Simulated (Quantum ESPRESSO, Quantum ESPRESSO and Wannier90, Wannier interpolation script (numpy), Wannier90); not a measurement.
# Berry curvature and Hall response of 2H MoCl2 monolayer

How large a transverse current does the Berry curvature of 2H MoCl2 monolayer drive, and how does it follow the filling?

Calculated with Quantum ESPRESSO and Wannier90; PBE, plane waves, spinors with spin–orbit coupling; Wannier interpolation.

## Step 1: The starting structure

The cell holds 3 atoms: 1 Mo and 2 Cl. Cell: a = 3.261 Å, b = 3.261 Å, c = 16.320 Å, α = 90.0°, β = 90.0°, γ = 120.0°. own sheet built from covalent radii, 13 A of vacuum; start for a relaxation. Vacuum lies along c.

 

## Step 2: Coarse relaxation

The built sheet is only a guess, so atoms and in-plane cell are relaxed first, cheaply: no spin–orbit coupling and a coarse mesh. The height of the cell is held.

Contents of relax.in:

```
&control
  calculation = 'vc-relax', prefix = 'w', outdir = './tmp', pseudo_dir = './pseudo', forc_conv_thr = 2e-03, etot_conv_thr = 1e-5, nstep = 45
/
&system
  ibrav = 0, nat = 3, ntyp = 2
  ecutwfc = 72
  occupations = 'smearing', smearing = 'fd', degauss = 0.003675
  nspin = 2
  starting_magnetization(1) = 0.214
/
&electrons
  conv_thr = 1e-09, mixing_beta = 0.4, electron_maxstep = 100
/
&ions
/
&cell
  cell_dofree = '2Dxy', press_conv_thr = 2.0
/
CELL_PARAMETERS angstrom
 3.2614400000 0.0000000000 0.0000000000
 -1.6307200000 2.8244900000 0.0000000000
 0.0000000000 0.0000000000 16.3200000000
ATOMIC_SPECIES
 Mo 1.0 Mo.upf
 Cl 1.0 Cl.upf
ATOMIC_POSITIONS crystal
 Mo 0.0000000000 0.0000000000 0.5000000000
 Cl 0.3333333300 0.6666666700 0.6015829700
 Cl 0.3333333300 0.6666666700 0.3984170300
K_POINTS automatic
 6 6 1 0 0 0
```

The run is started by

```sh
$ OMP_NUM_THREADS=1 mpirun -n 4 pw.x -nk 4 -in relax.in > relax.out
```

Log:

```text
[excerpt: banner, timings and solver notes left out]
Program PWSCF v.7.5 starts
     bravais-lattice index     =            0
     lattice parameter (alat)  =       6.1632  a.u.
     unit-cell volume          =    1014.5330 (a.u.)^3
     number of atoms/cell      =            3
     number of atomic types    =            2
     number of electrons       =        28.00
     number of Kohn-Sham states=           18
[...]
Called by *egterg:
     Called by h_psi:
                                        0.00s GPU  (    2374 calls)
     General routines
     Parallel routines
=------------------------------------------------------------------------------=
   JOB DONE.
=------------------------------------------------------------------------------=
=------------------------------------------------------------------------------=
   JOB DONE.
=------------------------------------------------------------------------------=
[key lines of the parts left out:]
!    total energy              =    -206.20137611 Ry
total magnetization       =     0.83 Bohr mag/cell
convergence has been achieved in  17 iterations
the Fermi energy is     2.1557 ev
```

The job ended after 4 min (4 MPI ranks of Arm Neoverse V1, shared host; 16 min of CPU time).

Over 10 geometries the lattice constant goes from 3.261 to 3.157 Å and the thickness between the outer atoms from 3.32 to 3.53 Å; the total force ends at 0.0034 eV/Å.

## Step 3: Relaxation

A finer mesh and a tighter force limit finish the relaxation; a new start also renews the basis for the changed cell.

Contents of relax.in:

```
&control
  calculation = 'vc-relax', prefix = 'w', outdir = './tmp', pseudo_dir = './pseudo', forc_conv_thr = 4e-04, etot_conv_thr = 1e-5, nstep = 45
/
&system
  ibrav = 0, nat = 3, ntyp = 2
  ecutwfc = 72
  occupations = 'smearing', smearing = 'fd', degauss = 0.003675
  nspin = 2
  starting_magnetization(1) = 0.214
/
&electrons
  conv_thr = 1e-09, mixing_beta = 0.4, electron_maxstep = 100
/
&ions
/
&cell
  cell_dofree = '2Dxy', press_conv_thr = 0.5
/
CELL_PARAMETERS angstrom
 3.1566700200 0.0000000000 0.0000000000
 -1.5783350100 2.7337564287 0.0000000000
 0.0000000000 0.0000000000 16.3200000000
ATOMIC_SPECIES
 Mo 1.0 Mo.upf
 Cl 1.0 Cl.upf
ATOMIC_POSITIONS crystal
 Mo -0.0000000000 0.0000000000 0.5000000000
 Cl 0.3333333333 0.6666666667 0.6082070779
 Cl 0.3333333333 0.6666666667 0.3917929221
K_POINTS automatic
 8 8 1 0 0 0
```

Log:

```text
[excerpt: banner, timings and solver notes left out]
[banner, memory and clock lines left out]
     bravais-lattice index     =            0
     lattice parameter (alat)  =       5.9652  a.u.
     unit-cell volume          =     950.3985 (a.u.)^3
     number of atoms/cell      =            3
     number of atomic types    =            2
     number of electrons       =        28.00
[...]
0.00000019  -0.00000000  -0.00000000            0.03       -0.00       -0.00
  -0.00000000   0.00000019  -0.00000000           -0.00        0.03       -0.00
  -0.00000000  -0.00000000  -0.00000259           -0.00       -0.00       -0.38
     XML data file, charge density, pseudopotentials, collected wavefunctions
                                        0.00s GPU  (    2023 calls)
                                        0.00s GPU  (    2023 calls)
[key lines of the parts left out:]
!    total energy              =    -206.20370072 Ry
total magnetization       =     0.58 Bohr mag/cell
the Fermi energy is     2.2424 ev
convergence has been achieved in  16 iterations
```

Run time: 3.2 min. Hardware: 4 MPI ranks.

Over 9 geometries the lattice constant goes from 3.157 to 3.129 Å and the thickness between the outer atoms from 3.53 to 3.57 Å; the total force ends at 0.0091 eV/Å.

## Step 4: Self-consistent run

Without spin–orbit coupling the anomalous Hall conductivity of a collinear magnet vanishes, so the run uses two-component states. It also sets the energy scale for the windows of the Wannier step. With the coupling on, the direction of the moments lowers the symmetry and decides which components may be finite.

Starting order: parallel moments, majority spin along (0.00, 0.00, 1.00).

Contents of scf.in:

```
&control
  calculation = 'scf', prefix = 'w', outdir = './tmp', pseudo_dir = './pseudo'
/
&system
  ibrav = 0, nat = 3, ntyp = 2
  ecutwfc = 54
  occupations = 'smearing', smearing = 'fd', degauss = 0.003675
  nbnd = 39
  noncolin = .true., lspinorb = .true.
  starting_magnetization(1) = 0.214, angle1(1) = 0.0000, angle2(1) = 0.0000
/
&electrons
  conv_thr = 1e-09, mixing_beta = 0.2, mixing_mode = 'plain', electron_maxstep = 100
/
CELL_PARAMETERS angstrom
 3.12936248 0.00000000 0.00000000
 -1.56468124 2.71010741 0.00000000
 0.00000000 0.00000000 16.32000000
ATOMIC_SPECIES
 Mo 1.0 Mo.upf
 Cl 1.0 Cl.upf
ATOMIC_POSITIONS crystal
 Mo -0.00000000 -0.00000000 0.50000000
 Cl 0.33333333 0.66666667 0.60931068
 Cl 0.33333333 0.66666667 0.39068932
K_POINTS automatic
 8 8 1 0 0 0
```

The run is started by

```sh
$ OMP_NUM_THREADS=1 mpirun -n 4 pw.x -nk 4 -in scf.in > scf.out
```

Log:

```text
[excerpt: banner, timings and solver notes left out]
[banner, memory and clock lines left out]
     bravais-lattice index     =            0
     lattice parameter (alat)  =       5.9136  a.u.
     unit-cell volume          =     934.0264 (a.u.)^3
     number of atoms/cell      =            3
     number of atomic types    =            2
     number of electrons       =        28.00
     number of Kohn-Sham states=           39
     kinetic-energy cutoff     =      54.0000  Ry
     charge density cutoff     =     216.0000  Ry
     scf convergence threshold =      1.0E-09
     mixing beta               =       0.2000
     number of iterations used =            8  plain     mixing
     Exchange-correlation= PBE
                           (   1   4   3   4   0   0   0)
     Noncollinear calculation with spin-orbit
     celldm(1)=   5.913638  celldm(2)=   0.000000  celldm(3)=   0.000000
     celldm(4)=   0.000000  celldm(5)=   0.000000  celldm(6)=   0.000000
     crystal axes: (cart. coord. in units of alat)
               a(1) = (   1.000000   0.000000   0.000000 )
               a(2) = (  -0.500000   0.866025   0.000000 )
               a(3) = (   0.000000   0.000000   5.215120 )
     reciprocal axes: (cart. coord. in units 2 pi/alat)
               b(1) = (  1.000000  0.577350 -0.000000 )
               b(2) = (  0.000000  1.154701  0.000000 )
               b(3) = (  0.000000 -0.000000  0.191750 )
     PseudoPot. # 1 for Mo read from file:
     ./pseudo/Mo.upf
     Pseudo is Norm-conserving + core correction, Zval = 14.0
     Generated using ONCVPSP code by D. R. Hamann
     PseudoPot. # 2 for Cl read from file:
     ./pseudo/Cl.upf
     Pseudo is Norm-conserving + core correction, Zval =  7.0
     Generated using ONCVPSP code by D. R. Hamann
     atomic species   valence    mass     pseudopotential
     Mo               14.00     1.00000     Mo( 1.00)
     Cl                7.00     1.00000     Cl( 1.00)
     12 Sym. Ops. (no inversion) found
   Cartesian axes
     site n.     atom                  positions (alat units)
         1        Mo     tau(   1) = (   0.0000000   0.0000000   2.6075599  )
         2        Cl     tau(   2) = (  -0.0000000   0.5773503   3.1776281  )
         3        Cl     tau(   3) = (  -0.0000000   0.5773503   2.0374916  )
     number of k points=    15  Fermi-Dirac smearing, width (Ry)=  0.0037
                       cart. coord. in units 2pi/alat
        k(    1) = (   0.0000000   0.0000000   0.0000000), wk =   0.0156250
[... cut ...]
     0.3442   0.4971   2.1133   2.3228   2.5056   2.6197   2.8781   3.2754
     3.5907   3.8655   7.2984   7.4520   8.2928   8.5142   9.6697
          k =-0.1250 0.2165 0.0000 (  6221 PWs)   bands (ev):
   -60.0800 -59.7421 -35.7016 -35.6713 -33.3181 -33.2678 -33.1414 -32.7987
   -15.7442 -15.7064 -15.4428 -15.4080  -5.0924  -5.0245  -3.9301  -3.8617
    -3.7410  -3.6547  -3.1320  -3.0130  -2.2883  -2.2505  -2.1020  -2.0428
    -0.5533  -0.2995   1.1152   1.3126   2.0425   2.1763   2.3265   2.6427
     2.6796   2.9483   6.0045   6.1004   6.7530   6.8809   6.9464
          k =-0.1250 0.3608 0.0000 (  6280 PWs)   bands (ev):
   -60.0654 -59.7274 -35.7471 -35.6978 -33.3550 -33.3192 -33.1961 -32.8909
   -15.2802 -15.2385 -15.1576 -15.1220  -4.9552  -4.8760  -4.5901  -4.5165
    -4.4921  -4.4494  -3.7739  -3.6685  -2.7947  -2.7570  -2.4728  -2.4316
    -0.4922  -0.2141   1.4407   1.6279   2.4235   2.8005   2.8726   2.8877
     3.1949   3.2530   6.5584   6.6920   7.6206   7.6644   7.8121
          k =-0.1250 0.5052 0.0000 (  6267 PWs)   bands (ev):
   -60.0542 -59.7161 -35.7793 -35.7166 -33.3805 -33.3684 -33.2158 -32.9503
   -14.9329 -14.9119 -14.8942 -14.8646  -5.6913  -5.6338  -5.3326  -5.2392
    -4.2836  -4.1937  -3.7410  -3.6338  -3.2608  -3.2119  -2.7593  -2.7237
    -0.3861  -0.1326   2.3502   2.5197   2.6431   2.8477   3.0533   3.3006
     3.4795   3.5581   6.6654   6.8206   8.1103   8.2181   8.8039
          k =-0.2500 0.4330 0.0000 (  6269 PWs)   bands (ev):
   -60.0541 -59.7160 -35.7790 -35.7141 -33.3680 -33.3419 -33.2432 -32.9674
   -14.9324 -14.9212 -14.8942 -14.8693  -5.2569  -5.2045  -5.0779  -4.9532
    -4.2628  -4.1722  -4.0795  -4.0015  -3.4600  -3.4289  -3.2568  -3.2350
    -0.0182   0.3003   1.7504   1.9162   2.3014   2.5995   3.2690   3.3834
     3.6466   3.7143   7.0397   7.1821   8.5299   8.6092   8.9279
          k =-0.2500 0.5774 0.0000 (  6251 PWs)   bands (ev):
   -60.0493 -59.7112 -35.7917 -35.7204 -33.3698 -33.3478 -33.2656 -33.0021
   -14.8315 -14.7954 -14.7595 -14.7059  -5.3475  -5.2908  -5.2536  -5.2085
    -4.1945  -4.0979  -3.9750  -3.9473  -3.9453  -3.8864  -3.6265  -3.5511
     0.2557   0.5802   2.1686   2.3036   2.4967   2.5895   3.0116   3.1381
     3.5163   3.9485   7.3083   7.4452   8.3798   8.4294   9.6811
     the Fermi energy is     2.2488 ev
!    total energy              =    -206.17369006 Ry
     estimated scf accuracy    <          9.8E-11 Ry
     smearing contrib. (-TS)   =      -0.00209564 Ry
     internal energy E=F+TS    =    -206.17159442 Ry
     The total energy is F=E-TS. E is the sum of the following terms:
     one-electron contribution =    -885.45945113 Ry
     hartree contribution      =     445.58764434 Ry
     xc contribution           =     -38.55129487 Ry
     ewald contribution        =     272.25150725 Ry
     total magnetization       =    -0.00     0.00     0.56 Bohr mag/cell
     absolute magnetization    =     0.57 Bohr mag/cell
     convergence has been achieved in  20 iterations
     XML data file, charge density, pseudopotentials, collected wavefunctions
                                        0.00s GPU  (     355 calls)
                                        0.00s GPU  (     355 calls)
```

Run time: 82 s. Hardware: 4 MPI ranks; 5.5 min of CPU time.

This step gave:

```yaml
fermi_energy: 2.249 eV
magnetization: 0, 0, 0.56 μB
absolute_magnetization: 0.57 μB
```

Spin moment in the sphere by atom:

```tsv
atom	x (μB)	y (μB)	z (μB)	size
Mo1	0.000	0.000	0.399	0.399
Cl2	0.000	0.000	0.024	0.024
Cl3	0.000	0.000	0.024	0.024
```

The largest moment ends at 0.40 μB, far under the largest typed one.

## Step 5: States along a path

A path that lies mostly off the mesh serves as the test of the interpolation.

Contents of bands.in:

```
&control
  calculation = 'bands', prefix = 'w', outdir = './tmp', pseudo_dir = './pseudo', verbosity = 'low'
/
&system
  ibrav = 0, nat = 3, ntyp = 2
  ecutwfc = 54
  occupations = 'smearing', smearing = 'fd', degauss = 0.003675
  nbnd = 39
  noncolin = .true., lspinorb = .true.
  starting_magnetization(1) = 0.214, angle1(1) = 0.0000, angle2(1) = 0.0000
/
&electrons
  conv_thr = 1e-09, mixing_beta = 0.2, mixing_mode = 'plain', electron_maxstep = 100, diago_full_acc = .true.
/
CELL_PARAMETERS angstrom
 3.12936248 0.00000000 0.00000000
 -1.56468124 2.71010741 0.00000000
 0.00000000 0.00000000 16.32000000
ATOMIC_SPECIES
 Mo 1.0 Mo.upf
 Cl 1.0 Cl.upf
ATOMIC_POSITIONS crystal
 Mo -0.00000000 -0.00000000 0.50000000
 Cl 0.33333333 0.66666667 0.60931068
 Cl 0.33333333 0.66666667 0.39068932
K_POINTS crystal_b
4
 0.00000000 0.00000000 0.00000000 10
 0.50000000 0.00000000 0.00000000 10
 0.33333333 0.33333333 0.00000000 10
 0.00000000 0.00000000 0.00000000 10
```

The run is started by

```sh
$ OMP_NUM_THREADS=1 mpirun -n 4 pw.x -nk 4 -in bands.in > bands.out
```

Log:

```text
[excerpt: banner, timings and solver notes left out]
[banner, memory and clock lines left out]
     bravais-lattice index     =            0
     lattice parameter (alat)  =       5.9136  a.u.
     unit-cell volume          =     934.0264 (a.u.)^3
     number of atoms/cell      =            3
     number of atomic types    =            2
     number of electrons       =        28.00
     number of Kohn-Sham states=           39
     kinetic-energy cutoff     =      54.0000  Ry
     charge density cutoff     =     216.0000  Ry
     Exchange-correlation= PBE
[...]
2.4845   2.6259   4.8927   4.9911   5.8867   5.9126   5.9877
          k = 0.0000 0.0000 0.0000 (  6145 PWs)   bands (ev):
   -60.0963 -59.7584 -35.6539 -35.6441 -33.2772 -33.2367 -33.0456 -32.6882
   -16.2070 -16.1713 -15.7268 -15.6926  -5.7336  -5.6655  -3.6125  -3.5892
    -2.0612  -2.0404  -1.9487  -1.9202  -1.7486  -1.6493  -1.6433  -1.5437
    -0.7296  -0.5367   1.5096   1.5982   1.7342   1.8375   2.1156   2.2308
     2.4872   2.5946   4.7455   4.8454   5.8113   5.8367   5.8973
     XML data file, pseudopotentials, collected wavefunctions
                                        0.00s GPU  (     619 calls)
                                        0.00s GPU  (     619 calls)
```

The job ended after 94 s (4 MPI ranks; 6.3 min of CPU time).

## Step 6: States on the Wannier mesh

This interface needs every point of a uniform mesh, without symmetry, and many empty states for the outer window.

Contents of nscf.in:

```
&control
  calculation = 'nscf', prefix = 'w', outdir = './tmp', pseudo_dir = './pseudo', verbosity = 'low'
/
&system
  ibrav = 0, nat = 3, ntyp = 2
  ecutwfc = 54
  occupations = 'smearing', smearing = 'fd', degauss = 0.003675
  nbnd = 102
  noncolin = .true., lspinorb = .true.
  starting_magnetization(1) = 0.214, angle1(1) = 0.0000, angle2(1) = 0.0000
  nosym = .true., noinv = .true.
/
&electrons
  conv_thr = 1e-09, mixing_beta = 0.2, mixing_mode = 'plain', electron_maxstep = 100, diago_full_acc = .true.
/
CELL_PARAMETERS angstrom
 3.12936248 0.00000000 0.00000000
 -1.56468124 2.71010741 0.00000000
 0.00000000 0.00000000 16.32000000
ATOMIC_SPECIES
 Mo 1.0 Mo.upf
 Cl 1.0 Cl.upf
ATOMIC_POSITIONS crystal
 Mo -0.00000000 -0.00000000 0.50000000
 Cl 0.33333333 0.66666667 0.60931068
 Cl 0.33333333 0.66666667 0.39068932
K_POINTS crystal
25
 0.0000000000 0.0000000000 0.0000000000 0.04000000
 0.0000000000 0.2000000000 0.0000000000 0.04000000
 0.0000000000 0.4000000000 0.0000000000 0.04000000
 ... (the rest of the uniform mesh)
```

The run is started by

```sh
$ OMP_NUM_THREADS=1 mpirun -n 4 pw.x -nk 4 -in nscf.in > nscf.out
```

Log:

```text
[excerpt: banner, timings and solver notes left out]
[banner, memory and clock lines left out]
     bravais-lattice index     =            0
     lattice parameter (alat)  =       5.9136  a.u.
     unit-cell volume          =     934.0264 (a.u.)^3
     number of atoms/cell      =            3
     number of atomic types    =            2
     number of electrons       =        28.00
     number of Kohn-Sham states=          102
     kinetic-energy cutoff     =      54.0000  Ry
     charge density cutoff     =     216.0000  Ry
[...]
15.6116  15.6350  16.4106  16.4303  16.7483  16.7828  16.8710  16.8915
    17.1979  17.2299  17.9192  17.9264  18.1535  18.1984  18.4764  18.4946
    19.2402  19.3156  19.8569  19.8904  19.9413  20.0510  20.1523  20.1746
    20.4239  20.4660  21.4615  21.5389  21.7940  21.8633  22.7371  22.7810
    22.8057  22.8701  23.7796  23.8225  23.9865  24.0685
     the Fermi energy is     2.2729 ev
     (compare with:     2.2488 eV, computed in scf)
     XML data file, pseudopotentials, collected wavefunctions
                                        0.00s GPU  (     483 calls)
                                        0.00s GPU  (     483 calls)
```

Wall time 4.6 min (4 MPI ranks).

## Step 7: Overlaps, projections and spin matrices

Overlaps between neighbouring points give spreads and the position operator; the spin matrices serve the spin current.

Contents of pw2wan.in:

```
&inputpp
  outdir = './tmp', prefix = 'w', seedname = 'w'
  write_mmn = .true., write_amn = .true., write_spn = .true., spn_formatted = .true.
/
```

The run is started by

```sh
$ OMP_NUM_THREADS=1 mpirun -n 4 pw2wannier90.x -in pw2wan.in > pw2wannier90.out
```

Log:

```text
[excerpt: banner, timings and solver notes left out]
[banner, memory and clock lines left out]
     Reading nscf_save data
     ./tmp/w.save/
     IMPORTANT: XC functional enforced from input :
     Exchange-correlation= PBE
                           (   1   4   3   4   0   0   0)
     Any further DFT definition will be discarded
     Please, verify this is what you really want
     Reading collected, re-writing distributed wavefunctions
      Spin CASE ( non-collinear )
  Wannier mode is: standalone
  -----------------
  *** Reading nnkp
  -----------------
[...]
0.000000    0.000000    2.607560  2  1  1    1.000000
[... cut ...]
  *** Compute  A projections
  Number of local k points =       25
  AMN calculated
  ---------------
  *** Compute  M
  ---------------
  Number of local k points =       25
  MMN calculated
  ------------------
  *** Compute  Spin
  ------------------
  Number of local k points =       25
  SPIN calculated
  *** Orbital terms are not computed
  *** SHC terms are not computed
  ----------------
  *** Write bands
  ----------------
  *** Plot info is not printed
  *** Parity info is not printed
  ------------
  *** Stop pp
  ------------
     Internal routines:
     Internal routines:
```

It took 31 s on 4 MPI ranks.

(Part 1 of 2 ends here.)

[Logs and program files are shortened in this print: banners, set-up blocks, solver, clock and traceback lines can be left out without a mark of their own.]

[Logs are printed without paths, hosts, clocks, repeated set-up lines and the standing remarks that a program may print on its own settings, such as how far it seeks lower states.]

[Hosts, paths, dates, database ids (printed as entryN), source tags and the programs' standing remarks are cut or masked in the printed files.]

[Where a cell is said to come from a database of computed structures, the database is the Materials Project.]

[Lattice constants of own cells that a recipe calls measured were typed without a cited source.]
